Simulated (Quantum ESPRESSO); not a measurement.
# Tuning the work function of Rh(111), part 7 of 8

Aim: how a monolayer of each of several elements shifts the work function of Rh(111).

Quantum ESPRESSO 7.5; plane-wave DFT, PBE, GBRV ultrasoft pseudopotentials.

So far. Step 10 (SCF with pw.x, N overlayer): Inside the slab this potential holds the local part of the pseudopotentials, which can be repulsive at the nuclei; only its value in the vacuum has a meaning of its own. Step 11 (Projections on atomic orbitals, N overlayer): The atomic orbitals miss 0.1 % of the occupied states; for empty states the projections can miss much more.

### 12. Relaxing the ions, O overlayer

System of this step: Rh(111), 5 layers, one monolayer of O on fcc sites. The cell holds 6 atoms: 5 Rh and 1 O. Cell: a = 2.687 Å, b = 2.687 Å, c = 27.776 Å, α = 90.0°, β = 90.0°, γ = 60.0°. It derives from Rh. Vacuum lies along c.

File O.relax.in:

```
&control
  prefix = 'O.relax'
  outdir = './out'
  pseudo_dir = './pseudo'
  nstep = 40
  forc_conv_thr = 0.001
  calculation = 'relax'
/
&system
  ibrav = 0
  nat = 6
  ntyp = 2
  ecutwfc = 40
  ecutrho = 200
  occupations = 'smearing'
  smearing = 'mv'
  degauss = 0.02
/
&electrons
  conv_thr = 1e-07
  mixing_beta = 0.4
  electron_maxstep = 120
  mixing_mode = 'local-TF'
/
&ions
/
ATOMIC_SPECIES
  Rh  102.9055  rh_pbe_v1.4.uspp.F.UPF
  O   15.9990  o_pbe_v1.2.uspp.F.UPF
CELL_PARAMETERS angstrom
  2.68700576850888 0.00000000000000 0.00000000000000
  1.34350288425444 2.32701525564402 0.00000000000000
  0.00000000000000 0.00000000000000 27.77572409168231
ATOMIC_POSITIONS crystal
  Rh  0.666666666700 0.666666666700 0.298822092724 0 0 0
  Rh  0.000000000000 0.000000000000 0.377809449298 0 0 0
  Rh  0.333333333300 0.333333333300 0.456796805871 0 0 0
  Rh  0.666666666700 0.666666666700 0.535784162445
  Rh  0.000000000000 0.000000000000 0.614771519019
  O   0.333333333333 0.333333333333 0.664654806061
K_POINTS automatic
  12 12 1 0 0 0
```

Launch:

```
$ OMP_NUM_THREADS=1 mpirun -n 4 pw.x -nk 4 -in O.relax.in > O.relax.out
```

The log of the run:

```text
[banner, memory and clock lines left out]
Program PWSCF v.7.5 starts
[...]
Message from routine setup:
[...]
number of electrons       =        81.00
     number of Kohn-Sham states=           49
     kinetic-energy cutoff     =      40.0000  Ry
     charge density cutoff     =     200.0000  Ry
[...]
number of k points=    19  Marzari-Vanderbilt smearing, width (Ry)=  0.0200
[...]
Dense  grid:    56109 G-vectors     FFT dimensions: (  24,  24, 240)
[...]
negative rho (up, down):  3.022E-01 0.000E+00
     Starting wfcs are   64 randomized atomic wfcs
[...]
negative rho (up, down):  3.323E-01 0.000E+00
[...]
estimated scf accuracy    <     507.74024113 Ry
[...]
negative rho (up, down):  3.309E-01 0.000E+00
[...]
estimated scf accuracy    <      98.80792486 Ry
[...]
negative rho (up, down):  3.304E-01 0.000E+00
[...]
estimated scf accuracy    <       7.27710808 Ry
[...]
negative rho (up, down):  3.296E-01 0.000E+00
[...]
estimated scf accuracy    <       1.78372052 Ry
[...]
negative rho (up, down):  3.283E-01 0.000E+00
[...]
estimated scf accuracy    <       1.19117351 Ry
[...]
negative rho (up, down):  3.244E-01 0.000E+00
[...]
estimated scf accuracy    <       1.05253469 Ry
[...]
negative rho (up, down):  3.239E-01 0.000E+00
[...]
estimated scf accuracy    <       1.60096433 Ry
[...]
negative rho (up, down):  3.196E-01 0.000E+00
[...]
estimated scf accuracy    <       0.49932349 Ry
[...]
negative rho (up, down):  3.159E-01 0.000E+00
[...]
estimated scf accuracy    <       0.78932240 Ry
[...]
negative rho (up, down):  3.143E-01 0.000E+00
[...]
estimated scf accuracy    <       0.27189862 Ry
[...]
negative rho (up, down):  3.126E-01 0.000E+00
[...]
estimated scf accuracy    <       0.51590173 Ry
[...]
negative rho (up, down):  3.121E-01 0.000E+00
[...]
estimated scf accuracy    <       0.11497342 Ry
[...]
negative rho (up, down):  3.112E-01 0.000E+00
[...]
estimated scf accuracy    <       0.01990819 Ry
[...]
negative rho (up, down):  3.105E-01 0.000E+00
[...]
estimated scf accuracy    <       0.09620653 Ry
[...]
negative rho (up, down):  3.161E-01 0.000E+00
[...]
estimated scf accuracy    <       0.00404627 Ry
[...]
negative rho (up, down):  3.186E-01 0.000E+00
[...]
estimated scf accuracy    <       0.00369434 Ry
[...]
negative rho (up, down):  3.159E-01 0.000E+00
[...]
estimated scf accuracy    <       0.00279935 Ry
[...]
negative rho (up, down):  3.167E-01 0.000E+00
[...]
estimated scf accuracy    <       0.00138776 Ry
[...]
negative rho (up, down):  3.165E-01 0.000E+00
[...]
estimated scf accuracy    <       0.00189089 Ry
[...]
negative rho (up, down):  3.158E-01 0.000E+00
[...]
estimated scf accuracy    <       0.00060029 Ry
[...]
negative rho (up, down):  3.124E-01 0.000E+00
[...]
estimated scf accuracy    <       0.00020304 Ry
[...]
negative rho (up, down):  3.127E-01 0.000E+00
[...]
estimated scf accuracy    <       0.00012438 Ry
[...]
negative rho (up, down):  3.112E-01 0.000E+00
[...]
estimated scf accuracy    <       0.00006214 Ry
[...]
negative rho (up, down):  3.109E-01 0.000E+00
[...]
estimated scf accuracy    <       0.00001124 Ry
[...]
negative rho (up, down):  3.105E-01 0.000E+00
[...]
estimated scf accuracy    <       0.00000909 Ry
[...]
negative rho (up, down):  3.105E-01 0.000E+00
[...]
estimated scf accuracy    <       0.00000152 Ry
[...]
negative rho (up, down):  3.104E-01 0.000E+00
[...]
estimated scf accuracy    <       0.00000051 Ry
[...]
negative rho (up, down):  3.104E-01 0.000E+00
[...]
the Fermi energy is     5.3176 ev
!    total energy              =    -888.10124277 Ry
     estimated scf accuracy    <       0.00000009 Ry
     smearing contrib. (-TS)   =      -0.00011564 Ry
     internal energy E=F+TS    =    -888.10112713 Ry
[...]
one-electron contribution =  -10983.84400780 Ry
     hartree contribution      =    5519.43706783 Ry
     xc contribution           =    -156.81734467 Ry
     ewald contribution        =    4733.12315751 Ry
     convergence has been achieved in  28 iterations
     negative rho (up, down):  3.104E-01 0.000E+00
[...]
Total force =     0.140427     Total SCF correction =     0.000957
[...]
negative rho (up, down):  3.092E-01 0.000E+00
[...]
negative rho (up, down):  3.093E-01 0.000E+00
[...]
estimated scf accuracy    <       0.22776930 Ry
[...]
negative rho (up, down):  3.095E-01 0.000E+00
[...]
estimated scf accuracy    <       0.03973365 Ry
[...]
negative rho (up, down):  3.096E-01 0.000E+00
[...]
estimated scf accuracy    <       0.00908206 Ry
[...]
negative rho (up, down):  3.097E-01 0.000E+00
[...]
estimated scf accuracy    <       0.00188936 Ry
[...]
negative rho (up, down):  3.099E-01 0.000E+00
[...]
estimated scf accuracy    <       0.00087645 Ry
[...]
negative rho (up, down):  3.099E-01 0.000E+00
[...]
estimated scf accuracy    <       0.00007841 Ry
[...]
negative rho (up, down):  3.099E-01 0.000E+00
[...]
estimated scf accuracy    <       0.00001818 Ry
[...]
negative rho (up, down):  3.099E-01 0.000E+00
[...]
estimated scf accuracy    <       0.00000789 Ry
[...]
negative rho (up, down):  3.098E-01 0.000E+00
[...]
estimated scf accuracy    <       0.00000380 Ry
[...]
negative rho (up, down):  3.097E-01 0.000E+00
[...]
estimated scf accuracy    <       0.00000173 Ry
[...]
negative rho (up, down):  3.097E-01 0.000E+00
[...]
estimated scf accuracy    <       0.00000199 Ry
[...]
negative rho (up, down):  3.096E-01 0.000E+00
[...]
estimated scf accuracy    <       0.00000058 Ry
[...]
negative rho (up, down):  3.095E-01 0.000E+00
[...]
the Fermi energy is     5.4566 ev
!    total energy              =    -888.11699157 Ry
     estimated scf accuracy    <       0.00000010 Ry
     smearing contrib. (-TS)   =       0.00074366 Ry
     internal energy E=F+TS    =    -888.11773522 Ry
[...]
one-electron contribution =  -10954.32800626 Ry
     hartree contribution      =    5504.96252915 Ry
     xc contribution           =    -156.88164817 Ry
     ewald contribution        =    4718.12939005 Ry
     convergence has been achieved in  13 iterations
     negative rho (up, down):  3.095E-01 0.000E+00
[...]
Total force =     0.080587     Total SCF correction =     0.001467
[...]
negative rho (up, down):  3.106E-01 0.000E+00
[...]
estimated scf accuracy    <       0.00000007 Ry
[...]
negative rho (up, down):  3.106E-01 0.000E+00
[...]
the Fermi energy is     5.5838 ev
!    total energy              =    -888.12246637 Ry
     estimated scf accuracy    <       0.00000001 Ry
     smearing contrib. (-TS)   =       0.00134448 Ry
     internal energy E=F+TS    =    -888.12381085 Ry
[...]
one-electron contribution =  -10920.99184948 Ry
     hartree contribution      =    5488.59458452 Ry
     xc contribution           =    -156.96663752 Ry
     ewald contribution        =    4701.24009162 Ry
     convergence has been achieved in  15 iterations
     negative rho (up, down):  3.106E-01 0.000E+00
[...]
Total force =     0.017839     Total SCF correction =     0.000426
[...]
negative rho (up, down):  3.103E-01 0.000E+00
[...]
negative rho (up, down):  3.103E-01 0.000E+00
[...]
estimated scf accuracy    <       0.00661698 Ry
[...]
negative rho (up, down):  3.103E-01 0.000E+00
[...]
estimated scf accuracy    <       0.00113634 Ry
[...]
negative rho (up, down):  3.103E-01 0.000E+00
[...]
estimated scf accuracy    <       0.00057458 Ry
[...]
negative rho (up, down):  3.103E-01 0.000E+00
[...]
estimated scf accuracy    <       0.00006366 Ry
[...]
negative rho (up, down):  3.103E-01 0.000E+00
[...]
estimated scf accuracy    <       0.00002515 Ry
[...]
negative rho (up, down):  3.103E-01 0.000E+00
[...]
estimated scf accuracy    <       0.00000214 Ry
[...]
negative rho (up, down):  3.103E-01 0.000E+00
[...]
estimated scf accuracy    <       0.00000065 Ry
[...]
negative rho (up, down):  3.103E-01 0.000E+00
[...]
estimated scf accuracy    <       0.00000027 Ry
[...]
negative rho (up, down):  3.103E-01 0.000E+00
[...]
estimated scf accuracy    <       0.00000013 Ry
[...]
negative rho (up, down):  3.103E-01 0.000E+00
[...]
estimated scf accuracy    <       0.00000004 Ry
[...]
negative rho (up, down):  3.103E-01 0.000E+00
[...]
estimated scf accuracy    <       0.00000003 Ry
[...]
negative rho (up, down):  3.103E-01 0.000E+00
[...]
estimated scf accuracy    <       0.00000002 Ry
[...]
negative rho (up, down):  3.103E-01 0.000E+00
[...]
the Fermi energy is     5.5631 ev
!    total energy              =    -888.12266825 Ry
     estimated scf accuracy    <          1.9E-09 Ry
     smearing contrib. (-TS)   =       0.00126514 Ry
     internal energy E=F+TS    =    -888.12393339 Ry
[...]
one-electron contribution =  -10924.11265203 Ry
     hartree contribution      =    5490.10876305 Ry
     xc contribution           =    -156.95008788 Ry
     ewald contribution        =    4702.83004348 Ry
     convergence has been achieved in  13 iterations
     negative rho (up, down):  3.103E-01 0.000E+00
[...]
Total force =     0.005095     Total SCF correction =     0.000159
[...]
negative rho (up, down):  3.103E-01 0.000E+00
[...]
negative rho (up, down):  3.103E-01 0.000E+00
[...]
estimated scf accuracy    <       0.00121323 Ry
[...]
negative rho (up, down):  3.104E-01 0.000E+00
[...]
estimated scf accuracy    <       0.00006570 Ry
[...]
negative rho (up, down):  3.104E-01 0.000E+00
[...]
estimated scf accuracy    <       0.00004472 Ry
[...]
negative rho (up, down):  3.104E-01 0.000E+00
[...]
estimated scf accuracy    <       0.00002020 Ry
[...]
negative rho (up, down):  3.104E-01 0.000E+00
[...]
estimated scf accuracy    <       0.00000403 Ry
[...]
negative rho (up, down):  3.104E-01 0.000E+00
[...]
estimated scf accuracy    <       0.00000098 Ry
[...]
negative rho (up, down):  3.104E-01 0.000E+00
[...]
estimated scf accuracy    <       0.00000031 Ry
[...]
negative rho (up, down):  3.104E-01 0.000E+00
[...]
estimated scf accuracy    <       0.00000008 Ry
[...]
negative rho (up, down):  3.104E-01 0.000E+00
[...]
estimated scf accuracy    <       0.00000003 Ry
[...]
negative rho (up, down):  3.104E-01 0.000E+00
[...]
estimated scf accuracy    <       0.00000004 Ry
[...]
negative rho (up, down):  3.104E-01 0.000E+00
[...]
estimated scf accuracy    <       0.00000002 Ry
[...]
negative rho (up, down):  3.104E-01 0.000E+00
[...]
estimated scf accuracy    <       0.00000001 Ry
[...]
negative rho (up, down):  3.103E-01 0.000E+00
[...]
the Fermi energy is     5.5664 ev
!    total energy              =    -888.12269034 Ry
     estimated scf accuracy    <          1.7E-09 Ry
     smearing contrib. (-TS)   =       0.00127657 Ry
     internal energy E=F+TS    =    -888.12396691 Ry
[...]
one-electron contribution =  -10921.06260412 Ry
     hartree contribution      =    5488.58934623 Ry
     xc contribution           =    -156.95147070 Ry
     ewald contribution        =    4701.30076168 Ry
     convergence has been achieved in  13 iterations
     negative rho (up, down):  3.103E-01 0.000E+00
[...]
Total force =     0.004010     Total SCF correction =     0.000150
[...]
negative rho (up, down):  3.105E-01 0.000E+00
[...]
negative rho (up, down):  3.105E-01 0.000E+00
[...]
estimated scf accuracy    <       0.00231168 Ry
[...]
negative rho (up, down):  3.105E-01 0.000E+00
[...]
estimated scf accuracy    <       0.00012520 Ry
[...]
negative rho (up, down):  3.105E-01 0.000E+00
[...]
estimated scf accuracy    <       0.00009183 Ry
[...]
the Fermi energy is     5.5691 ev
!    total energy              =    -888.12275019 Ry
     estimated scf accuracy    <          4.9E-10 Ry
     smearing contrib. (-TS)   =       0.00129153 Ry
     internal energy E=F+TS    =    -888.12404172 Ry
[...]
one-electron contribution =  -10909.78869951 Ry
     hartree contribution      =    5482.96366485 Ry
     xc contribution           =    -156.95079731 Ry
     ewald contribution        =    4695.65179026 Ry
     convergence has been achieved in  16 iterations
     negative rho (up, down):  3.105E-01 0.000E+00
[...]
Total force =     0.004042     Total SCF correction =     0.000107
[...]
negative rho (up, down):  3.103E-01 0.000E+00
[...]
negative rho (up, down):  3.102E-01 0.000E+00
[...]
estimated scf accuracy    <       0.01438928 Ry
[...]
negative rho (up, down):  3.103E-01 0.000E+00
[...]
estimated scf accuracy    <       0.00069931 Ry
[...]
negative rho (up, down):  3.103E-01 0.000E+00
[...]
estimated scf accuracy    <       0.00065890 Ry
[...]
negative rho (up, down):  3.103E-01 0.000E+00
[...]
estimated scf accuracy    <       0.00016516 Ry
[...]
negative rho (up, down):  3.104E-01 0.000E+00
[...]
estimated scf accuracy    <       0.00002623 Ry
[...]
negative rho (up, down):  3.104E-01 0.000E+00
[...]
estimated scf accuracy    <       0.00000410 Ry
[...]
negative rho (up, down):  3.104E-01 0.000E+00
[...]
estimated scf accuracy    <       0.00000266 Ry
[...]
negative rho (up, down):  3.104E-01 0.000E+00
[...]
estimated scf accuracy    <       0.00000067 Ry
[...]
negative rho (up, down):  3.103E-01 0.000E+00
[...]
estimated scf accuracy    <       0.00000042 Ry
[...]
negative rho (up, down):  3.103E-01 0.000E+00
[...]
estimated scf accuracy    <       0.00000024 Ry
[...]
negative rho (up, down):  3.103E-01 0.000E+00
[...]
estimated scf accuracy    <       0.00000014 Ry
[...]
negative rho (up, down):  3.102E-01 0.000E+00
[...]
estimated scf accuracy    <       0.00000008 Ry
[...]
negative rho (up, down):  3.102E-01 0.000E+00
[...]
estimated scf accuracy    <       0.00000002 Ry
[...]
negative rho (up, down):  3.102E-01 0.000E+00
[...]
estimated scf accuracy    <       0.00000001 Ry
[...]
negative rho (up, down):  3.102E-01 0.000E+00
[...]
estimated scf accuracy    <          6.7E-09 Ry
[...]
negative rho (up, down):  3.102E-01 0.000E+00
[...]
```

Elapsed: 9.5 min, on 4 MPI ranks of Arm Neoverse V1, shared host; peak memory 0.72 GiB.

Step by step:

```
step  energy less that of the first step (eV)  largest force (eV/Å)
   1                                   0.0000                2.7678
   2                                  -0.2143                1.5832
   3                                  -0.2888                0.3810
   4                                  -0.2915                0.1242
   5                                  -0.2918                0.0751
   6                                  -0.2921                0.0832
   7                                  -0.2926                0.0988
   8                                  -0.2933                0.1049
   9                                  -0.2941                0.0940
  10                                  -0.2947                0.0505
  11                                  -0.2947                0.0260
  12                                  -0.2948                0.0070
```

The atoms that moved most (Å):

```
atom     dx     dy      dz  length
 Rh5  0.000  0.000   0.152   0.152
  O6  0.000  0.000  -0.050   0.050
 Rh4  0.000  0.000   0.023   0.023
```

Final coordinates:

```xyz
6
Lattice="2.6870 0.0000 0.0000 1.3435 2.3270 0.0000 0.0000 0.0000 27.7757" Properties=species:S:1:pos:R:3
Rh    2.6870    1.5513    8.3000
Rh    0.0000    0.0000   10.4939
Rh    1.3435    0.7757   12.6879
Rh    2.6870    1.5513   14.9047
Rh    0.0000    0.0000   17.2274
O     1.3435    0.7757   18.4115
```

The relaxation lowers the energy by 49 meV an atom. On the free atoms the largest force ends at 0.007 eV/Å.

Read from the output:

* free energy: -12083.5277 eV
* Fermi energy: 5.568 eV

(Part 7 of 8 ends here.)

[Logs are printed without paths, hosts, clocks, repeated set-up lines and the standing remarks that a program may print on its own settings, such as how far it seeks lower states.]

[Hosts, paths, dates, database ids (printed as entryN), source tags and the programs' standing remarks are cut or masked in the printed files.]

[Maps of the electrostatic potential energy from the unnamed code leave out the sawtooth potential of an applied field or a dipole correction, so their vacuum need not be flat; planar profiles and work functions include it.]
